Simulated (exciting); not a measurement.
## RaF2: the F K edge from the Bethe–Salpeter equation

Wanted: the near-edge spectrum and the bound core excitons at the F K edge of RaF2.

Main program and level: exciting sodium; X-ray absorption, core-level Bethe-Salpeter equation, exchange and statically screened direct term, Tamm-Dancoff, all-electron LAPW+lo PBEsol.

The database entry behind the starting cell is an old determination (1936), so it need not match the best structure at ambient conditions.

## (1) Set-up

Symmetry: Fm-3m, No. 225, cubic system. The conventional cell has a = 6.368 Å, b = 6.368 Å, c = 6.368 Å, α = 90.00°, β = 90.00°, γ = 90.00°. Nearest to Ra lie 8 F at 2.76 Å. Nearest to F lie 4 Ra at 2.76 Å. Farther neighbours and most contacts between anions are not listed.

Structure file:

```cif
data_structure
_symmetry_space_group_name_H-M 'Fm-3m'
_symmetry_Int_Tables_number 225
_cell_length_a 6.3680
_cell_length_b 6.3680
_cell_length_c 6.3680
_cell_angle_alpha 90.000
_cell_angle_beta 90.000
_cell_angle_gamma 90.000
_cell_volume 258.23
loop_
_atom_site_label
_atom_site_type_symbol
_atom_site_symmetry_multiplicity
_atom_site_Wyckoff_symbol
_atom_site_fract_x
_atom_site_fract_y
_atom_site_fract_z
_atom_site_occupancy
Ra1 Ra 4 a 0.00000 0.00000 0.00000 1
F1 F 8 c 0.25000 0.25000 0.75000 1
```

Differences between curves are given as r.m.s. difference over r.m.s. height.

## (2) The self-consistent potential

The species files are the program's own, with muffin-tin radii set in the input.

Contents of input.xml:

```
<input>
  <title>RaF2</title>
  <structure speciespath="." autormt="false" epslat="1.0e-5">
    <crystal>
      <basevect>0.0000000000 6.0168879797 6.0168879797</basevect>
      <basevect>6.0168879797 0.0000000000 6.0168879797</basevect>
      <basevect>6.0168879797 6.0168879797 0.0000000000</basevect>
    </crystal>
    <species speciesfile="Ra.xml" rmt="2.464">
      <atom coord="0.0000000000 0.0000000000 0.0000000000"/>
    </species>
    <species speciesfile="F.xml" rmt="2.300">
      <atom coord="0.7500000000 0.7500000000 0.7500000000"/>
      <atom coord="0.2500000000 0.2500000000 0.2500000000"/>
    </species>
  </structure>
  <groundstate do="fromscratch" xctype="GGA_PBE_SOL" ngridk="4 4 4" rgkmax="7" gmaxvr="14" nempty="8" swidth="0.001" maxscl="100" epsengy="1e-5"/>
</input>
```

Started as:

```bash
OMP_NUM_THREADS=1 mpirun -n 2 exciting
```

The program printed:

```text
EXCITING SODIUM started
********************************************************************************
* Ground-state run starting from atomic densities                              *
********************************************************************************
+ Starting initialization                                                      +
 Lattice vectors (cartesian) :
      0.0000000000      6.0168879797      6.0168879797
      6.0168879797      0.0000000000      6.0168879797
      6.0168879797      6.0168879797      0.0000000000
 Reciprocal lattice vectors (cartesian) :
     -0.5221291578      0.5221291578      0.5221291578
      0.5221291578     -0.5221291578      0.5221291578
      0.5221291578      0.5221291578     -0.5221291578
 Unit cell volume                           :     435.6580805871
 Brillouin zone volume                      :       0.5693690178
 Species :    1 (Ra)
     parameters loaded from                 :    Ra.xml
     name                                   :    radium
     nuclear charge                         :     -88.00000000
     electronic charge                      :      88.00000000
     atomic mass                            :  411972.79760000
     muffin-tin radius                      :       2.46400000
     # of radial points in muffin-tin       :     600
     atomic positions (lattice) :
       1 :   0.00000000  0.00000000  0.00000000
 Species :    2 (F)
     parameters loaded from                 :    F.xml
     name                                   :    fluorine
     nuclear charge                         :      -9.00000000
     electronic charge                      :       9.00000000
     atomic mass                            :   34631.97043000
     muffin-tin radius                      :       2.30000000
     # of radial points in muffin-tin       :     250
     atomic positions (lattice) :
       1 :   0.75000000  0.75000000  0.75000000
       2 :   0.25000000  0.25000000  0.25000000
 Total number of atoms per unit cell        :       3
 Spin treatment                             :    spin-unpolarised
 Number of Bravais lattice symmetries       :      48
 Number of crystal symmetries               :      48
 k-point grid                               :       4    4    4
 Total number of k-points                   :       8
 k-point set is reduced with crystal symmetries
 R^MT_min * |G+k|_max (rgkmax)              :       7.00000000
 Species with R^MT_min                      :       2 (F)
 Maximum |G+k| for APW functions            :       3.04347826
 Maximum |G| for potential and density      :      14.00000000
 G-vector grid sizes                        :      40    40    40
 Total number of G-vectors                  :   20107
 Maximum angular momentum used for
     APW functions                          :       8
     computing H and O matrix elements      :       8
     potential and density                  :       8
     inner part of muffin-tin               :       2
 Total nuclear charge                       :    -106.00000000
 Total electronic charge                    :     106.00000000
 Total core charge                          :      72.00000000
 Total valence charge                       :      34.00000000
 Number of empty states                     :       8
 Total number of valence states             :      26
 Maximum Hamiltonian size                   :     236
 Maximum number of plane-waves              :     211
 Total number of local-orbitals             :      25
 Exchange-correlation type                  :      22
     PBEsol, Phys. Rev. Lett. 100, 136406 (2008)
     Generalised gradient approximation (GGA)
 Smearing scheme                            :    Gaussian
 Smearing width                             :       0.00100000
 Using multisecant Broyden potential mixing
+ Ending initialization                                                        +
********************************************************************************
* Groundstate module started                                                   *
********************************************************************************
 Output level for this task is set to normal
+ Self-consistent loop started                                                 +
 Density and potential initialised from atomic data
+ SCF iteration number :    1                                                  +
 Total energy                               :    -25240.48200315
 _______________________________________________________________
 Fermi energy                               :         0.07479357
 Kinetic energy                             :     30237.88233282
 Coulomb energy                             :    -55022.22055956
 Exchange energy                            :      -449.31533620
 Correlation energy                         :        -6.82844021
 DOS at Fermi energy (states/Ha/cell)       :         0.00000000
 Electron charges :
     core                                   :        72.00000000
     core leakage                           :         0.00028483
     valence                                :        34.00000000
     interstitial                           :         2.50488115
     charge in muffin-tin spheres :
                  atom     1    Ra          :        84.29940791
                  atom     2     F          :         9.59785547
                  atom     3     F          :         9.59785547
     total charge in muffin-tins            :       103.49511885
     total charge                           :       106.00000000
 Estimated fundamental gap                  :         0.28135590
        valence-band maximum at    7      0.5000  0.5000  0.0000
     conduction-band minimum at    1      0.0000  0.0000  0.0000
[... further iterations ...]
| Convergence targets achieved. Performing final SCF iteration                 +
 Total energy                               :    -25243.27521481
 _______________________________________________________________
 Fermi energy                               :         0.13349063
 Kinetic energy                             :     30233.60560243
 Coulomb energy                             :    -55021.18962768
 Exchange energy                            :      -448.86547392
 Correlation energy                         :        -6.82571565
 DOS at Fermi energy (states/Ha/cell)       :         0.00000000
 Electron charges :
     core                                   :        72.00000000
     core leakage                           :         0.00027882
     valence                                :        34.00000000
     interstitial                           :         2.77596748
     charge in muffin-tin spheres :
                  atom     1    Ra          :        84.42827519
                  atom     2     F          :         9.39787867
                  atom     3     F          :         9.39787867
     total charge in muffin-tins            :       103.22403252
     total charge                           :       106.00000000
 Estimated fundamental gap                  :         0.21899786
        valence-band maximum at    6      0.7500  0.2500  0.0000
     conduction-band minimum at    1      0.0000  0.0000  0.0000
+ Self-consistent loop stopped                                                 +
 STATE.OUT is written
********************************************************************************
* Groundstate module stopped                                                   *
********************************************************************************
 Total time spent (seconds)                 :        42.77
- CAUTION! Warnings have been written in file WARNING.OUT !                    -
| EXCITING SODIUM stopped                                                      =
```

Wall time 44 s (2 MPI ranks of Arm Neoverse V2, shared host).

The warnings file holds hints only, no warning.

The mesh shows a gap of 5.96 eV. Core levels (Dirac, from the valence top):

| atom | level | energy (eV) |
| --- | --- | --- |
| F | 1s1/2 | -648.8 |

## (3) A richer basis for the empty states

Each species file gets more local orbitals, built from u and its energy derivative at 0.15 Ha and u at 0.9 Ha.

input.xml is that of step 2.

Contents of SPECIES.xml, added lines:

```
<lo l="L">  <!-- L = 0, 1, 2, and 3 from Cs on -->
  <wf matchingOrder="0" trialEnergy="0.1500" searchE="false"/>
  <wf matchingOrder="1" trialEnergy="0.1500" searchE="false"/>
  <wf matchingOrder="0" trialEnergy="0.9000" searchE="false"/>
</lo>
```

Started as:

```bash
OMP_NUM_THREADS=1 mpirun -n 2 exciting
```

The program printed:

```text
EXCITING SODIUM started
********************************************************************************
* Ground-state run starting from atomic densities                              *
********************************************************************************
+ Starting initialization                                                      +
[... lattice and species ...]
 Spin treatment                             :    spin-unpolarised
 Number of Bravais lattice symmetries       :      48
[...]
+ Self-consistent loop stopped                                                 +
 STATE.OUT is written
********************************************************************************
* Groundstate module stopped                                                   *
********************************************************************************
 Total time spent (seconds)                 :        25.26
- CAUTION! Warnings have been written in file WARNING.OUT !                    -
| EXCITING SODIUM stopped                                                      =
[key lines of the parts left out:]
Total energy                               :    -25243.27679497
Fermi energy                               :         0.13400317
```

Wall time 27 s (2 MPI ranks).

Against the first ground state the total energy moves by -14 meV an atom and the gap by -0.02 eV.

[end of part 1 of 3]

[Banner, clock and machine lines of the logs are left out without a mark of their own.]

[Logs are printed without paths, hosts, clocks, repeated set-up lines and the standing remarks that a program may print on its own settings, such as how far it seeks lower states.]

[Hosts, paths, dates, database ids (printed as entryN), source tags and the programs' standing remarks are cut or masked in the printed files.]
